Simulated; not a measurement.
# Quasiparticle gap of InS (GaSe type monolayer), part 2 of 2

Aim: the quasiparticle gap of InS (GaSe type monolayer), starting from PBE.

PBE, then G0W0 on it, plane waves, PAW. Known limits of the many-body steps: finite bands, screening cutoff and k mesh; no spin-orbit coupling in G0W0; d shells not analysed; screening cutoff under 40 eV in some runs.

So far. Step 2 (The PBE band structure): Over mesh and path the gap is 1.854 eV, from k = (0.100, 0.100, 0.000) to k = Γ. The least direct gap found is 1.942 eV, at k = Γ. On the 6×6×1 mesh alone the same run gives 1.857 eV, so that mesh misses an edge of PBE: 1.857 − 1.854 = +0.003 eV. Step 3 (G0W0 on the 6×6×1 mesh): Over all 7 irreducible mesh points the G0W0 gap is 3.187 eV, from k = (0.000, 0.167, 0.000) to k = Γ. The PBE gap of this run on the mesh is 1.857 eV.

**4. Spin-orbit coupling in PBE**

This run has two-component orbitals with spin-orbit coupling.

This step: DFT, PBE with spin-orbit coupling, plane waves, PAW; PAW set soft_1.

Contents of input.yaml:

```yaml
crystal:
  lattice:
    - [3.8746893249, 0.0, 0.0]
    - [-1.9373446625, 3.3555793872, 0.0]
    - [0.0, 0.0, 33.6]
  atoms:
    - { symbol: In, position: [0.3333333333, 0.6666666667, 0.5416468943] }
    - { symbol: In, position: [0.3333333333, 0.6666666667, 0.4583531057] }
    - { symbol: S, position: [0.6666666667, 0.3333333333, 0.5771881512] }
    - { symbol: S, position: [0.6666666667, 0.3333333333, 0.4228118488] }
  periodic: [true, true, false]
kpoints:
  mp_grid: { grid: [6, 6, 1] }
  band_path:
    path:
      - [0.0, 0.0, 0.0]
      - [0.5, 0.0, 0.0]
      - [0.3333333333, 0.3333333333, 0.0]
      - [0.1, 0.1, 0.0]
    npoints: 1
hamiltonian:
  xc: pbe
  pseudopotentials: { kind: paw_fr, paw: { folder: soft_1 } }
scf:
  occupations: { method: fixed }
  n_extra_bands: 10
magnetization:
  noncollinear: true
  spin_orbit: true
output:
  eigenvalues: true
  forces: true
  stress: true
```

Started as:

```sh
$ dft run input.yaml --threads 8 --pin off --max-ram 17510MiB --backend cpu --events-out ev --progress --plain --runs-dir out
```

Numbers of over 12 decimals in the logs are rounded to 6 here.

The log of the run:

```text
[...]
non-collinear run that drives no moment, with spin-orbit: no starting moment large enough to seed its density (crystal.atoms[].spin), no starting occupations that ask for one, no magnetisation constraint and no magnetic field, so the semilocal B_xc is pinned to zero
Crystal: 4 atoms, lattice volume = 436.861 Å³
Basis set: ecut = 420 eV, 8657 PW (Γ), exchange–correlation on 54×54×450 points (8 copies of the dense FFT grid, shifted against one another)
Bands: 48, of which v1, the nominal top of the filled ones, is band 38 counted from 1 (37 counted from 0)
Symmetry: 12 space group operations + 12 with time reversal
[...]
k-points: 7 of 36 (time reversal used)
Projection manifold: j_resolved (fully-relativistic pseudo-atomic orbitals)
[...]
SCF iter   1: F=—  HF=-13006.723089 eV  |F-HF|=—  |Δ(HF+E_count)|=         —  Δρ=1.88e-2  dr2=3.26e0  dr2_m=0.00e0 (ungated)  ethr=3.10e-3  |M|=0.00e0 ∫|m|=0.00e0 μB  |m|>n=0.0e0 m-floor=0.0e0 τ_xc=0.0e0  β_m=0.30  ⟨swp⟩=7.9  Hψ=1928  notcnv=0  defer=42
[...]
spin=Noncollinear: Resta preconditioning applied to the charge; magnetization (m_x, m_y, m_z) channels mix plain (no charge-response kernel on spin).
SCF iter   2: F=—  HF=-13005.995206 eV  |F-HF|=—  |Δ(HF+E_count)|=   7.28e-1  Δρ=1.01e-2  dr2=4.97e-1  dr2_m=0.00e0 (ungated)  ethr=3.10e-3  |M|=0.00e0 ∫|m|=0.00e0 μB  |m|>n=0.0e0 m-floor=0.0e0 τ_xc=0.0e0  β_m=0.37  ⟨swp⟩=4.4  Hψ=651  notcnv=0  defer=42
[...]
SCF iter   9: F=-13005.914398 eV  HF=-13005.914398 eV  |F-HF|=6.35e-10  |Δ(HF+E_count)|=   8.37e-8  Δρ=1.16e-6  dr2=5.06e-9  dr2_m=0.00e0 (ungated)  ethr=2.63e-10  |M|=0.00e0 ∫|m|=0.00e0 μB  |m|>n=0.0e0 m-floor=0.0e0 τ_xc=0.0e0  ⟨swp⟩=27.1  Hψ=2906  notcnv=0
SCF 1 converged in 9 iterations: F = -13005.914398 eV  dr2 = 5.06e-9
[...]
SCF converged after 9 iterations
Magnetization: |M| = 0.0000 μB,  M = (+0.0000, +0.0000, +0.0000) μB
Absolute magnetization: 0.0000 μB (∫|m|)
  site 0: m = (+0.0000, +0.0000, +0.0000) μB, |m| = 0.0000 μB  (R = 1.05 Å)
  site 1: m = (+0.0000, +0.0000, +0.0000) μB, |m| = 0.0000 μB  (R = 1.05 Å)
  site 2: m = (+0.0000, +0.0000, +0.0000) μB, |m| = 0.0000 μB  (R = 1.05 Å)
  site 3: m = (+0.0000, +0.0000, +0.0000) μB, |m| = 0.0000 μB  (R = 1.05 Å)
Free energy (F): -13005.914398 eV
[...]
Internal energy: -13005.914398 eV  (E = F + TS)
E sigma→0 (E₀):  -13005.914398 eV
Fermi energy:    -6.404869 eV
[...]
--- Forces (eV/Å), atoms counted from 1 ---
  atom   1  In    -0.00000000    -0.00000000     0.05619729
  atom   2  In    -0.00000000    -0.00000000    -0.05619729
  atom   3  S      0.00000000     0.00000000     0.06084544
  atom   4  S      0.00000000     0.00000000    -0.06084544
  max |Σ_I F_I| component: 3.70e-17 eV/Å
--- 2D stress c σ (N/m, compression-positive) ---
        1.078569       0.000000       0.000000
        0.000000       1.078569       0.000000
        0.000000       0.000000       0.000000
  P = ½ c Tr σ = 1.0786 N/m
--- Band table (eV; the first three rows and the last of 7) ---
  k-point 0: bands = [... 34 lower, -7.0197, -7.0197, -6.4863, -6.4863, -4.5462, -4.5462, -3.1237, -3.1237, ... 6 higher]
  k-point 1: bands = [... 34 lower, -7.3140, -7.3140, -6.4049, -6.4049, -3.6968, -3.6968, -2.4646, -2.4646, ... 6 higher]
  k-point 2: bands = [... 34 lower, -7.7612, -7.7612, -6.6627, -6.6627, -3.6529, -3.6529, -3.4109, -3.4109, ... 6 higher]
  k-point 6: bands = [... 34 lower, -7.8019, -7.7608, -7.3022, -7.2829, -3.7105, -3.6323, -2.8767, -2.8465, ... 6 higher]
  ° read free of the cell's end (the report's vacuum.weakly_bound_levels)
```

The job ended after 6.1 s (8 threads of INTEL XEON PLATINUM 8581C at 2.10GHz (Emerald Rapids), shared host; peak memory 2.4 GiB; 43 s of CPU time).

This step gave:

- gap: 1.854 eV
- valence top at: k = (0.100, 0.100, 0.000)
- conduction bottom at: Γ
- least direct gap: 1.940 eV
- cell height: 33.60 Å
- thickness between outer atoms: 5.187 Å
- ionisation potential (top face): 6.400 eV
- electron affinity (top face): 4.546 eV

Over mesh and listed points the gap is 1.854 eV, from k = (0.100, 0.100, 0.000) to k = Γ. The least direct gap found is 1.940 eV, at k = Γ. On the 6×6×1 mesh alone the same run gives 1.859 eV, so that mesh misses an edge of PBE+SOC: 1.859 − 1.854 = +0.005 eV. PBE+SOC against PBE: 1.854 − 1.854 = +0.000 eV, with the same mesh, set of files (read in its fully relativistic form for the spin-orbit run) and cutoff, and both edges at the same k points. The spin-orbit run sees mesh and listed points alone, so its gap is an upper bound: the coupling can move an edge off these points, the more so as this crystal has no centre of inversion, and the change over the zone, its sign included where it is small, is not known.

**5. Side by side**

Each gap is the least one over the points named; times are wall times on shared hosts, not benchmarks. A G0W0 time includes the run's own self-consistent start. Runs with listed points see these and the mesh alone, so an edge that moves elsewhere is missed. Rows marked * are further runs, not shown as steps, whose inputs differ from the G0W0 step on the same start in the columns given; solver thresholds can differ too.

```csv
level,mesh,"files, cutoff","bands summed, screening",points,gap (eV),valence top,conduction bottom,least direct gap (eV),time
PBE,6×6×1,"soft_1 PAW, 420 eV",-,mesh and path,1.854,"(0.100, 0.100, 0.000)",Γ,1.942,2.2 s
PBE+SOC,6×6×1,"soft_1 PAW, 420 eV",-,mesh and listed points,1.854,"(0.100, 0.100, 0.000)",Γ,1.940,6.1 s
G0W0@PBE*,6×6×1,"soft_1 PAW, 420 eV","182, 30 eV",all 7 irreducible mesh points,3.197,"(0.000, 0.167, 0.000)",Γ,3.312,18 s
G0W0@PBE,6×6×1,"soft_1 PAW, 420 eV","423, 55 eV",all 7 irreducible mesh points,3.187,"(0.000, 0.167, 0.000)",Γ,3.281,68 s
```

**6. Outcome**

| Property | Result |
| --- | --- |
| PBE gap over mesh and path | 1.854 eV, from k = (0.100, 0.100, 0.000) to k = Γ |
| G0W0@PBE gap over all 7 irreducible mesh points | 3.187 eV, from k = (0.000, 0.167, 0.000) to k = Γ |
| PBE+SOC gap over mesh and listed points | 1.854 eV |
| GW settings | 6×6×1 mesh, 404 empty bands, screening to 55 eV, PAW set soft_1 files |
| known limits | finite bands, screening cutoff and k mesh; no spin-orbit coupling in G0W0; d shells not analysed; screening cutoff under 40 eV in some runs |

Over all 7 irreducible mesh points the G0W0 gap is 3.187 eV, from k = (0.000, 0.167, 0.000) to k = Γ. The PBE gap of this run on the mesh is 1.857 eV. The two states that bound the G0W0 gap lie that far apart at the start, so the correction of the gap is 3.187 − 1.857 = +1.330 eV. The valence state moves by −6.997 − (−6.407) = −0.590 eV and the conduction state by −3.810 − (−4.550) = +0.740 eV, on the run's own scale; with 182 bands the edge states move by −0.346 and +0.994 eV, so the split between the edges depends on the bands and cutoff. Over mesh and path, PBE puts the valence top at k = (0.100, 0.100, 0.000), where no G0W0 correction was computed. The G0W0 gap over the whole zone is therefore not known from this run; at its settings it can only be equal to or under the 3.187 eV found, and no correction is carried over from another point. For the start itself the gap is 1.854 eV over mesh and path and 1.857 eV on the mesh of the G0W0 run. From 182 bands and 30 eV to 423 bands and 55 eV the gap moves by 3.187 − 3.197 = −0.010 eV; bands and screening cutoff rise together, so their parts are not told apart. Two runs can't test a law of convergence, so the limit is not known. PBE+SOC against PBE: 1.854 − 1.854 = +0.000 eV, with the same mesh, set of files (read in its fully relativistic form for the spin-orbit run) and cutoff, and both edges at the same k points. The spin-orbit run sees mesh and listed points alone, so its gap is an upper bound: the coupling can move an edge off these points, the more so as this crystal has no centre of inversion, and the change over the zone, its sign included where it is small, is not known. What spin-orbit coupling does to the G0W0 levels was not computed, so no sum with the G0W0 gap is formed. The G0W0 runs are scalar-relativistic. One-shot GW is known to converge slowly in bands for compounds with shallow d shells. The cell holds In; the filling of the d shell and its place against the gap were not analysed here. No pair of G0W0 runs that differ in the mesh alone is shown (6×6×1 is a supercell whose nearest images lie 23 Å apart), so the error from the mesh is not known here. G0W0 is shown with one set of atomic data (soft_1 PAW), so the error from the files is not known here. A screening cutoff under 40 eV is crude: G0W0@PBE with 182 bands at 30 eV.

[Paths, hosts, dates, memory and timing lines, banners, echoed tables and standing remarks are left out of the program output.]

[Logs are printed without paths, hosts, clocks, repeated set-up lines and the standing remarks that a program may print on its own settings, such as how far it seeks lower states.]

[Runs of the session that timed out or met a known fault of the program may be left out.]

[Cells called generated may have been cut or substituted from an entry of the Crystallography Open Database or the Materials Project.]

[Hosts, paths, dates, database ids (printed as entryN), source tags and the programs' standing remarks are cut or masked in the printed files.]
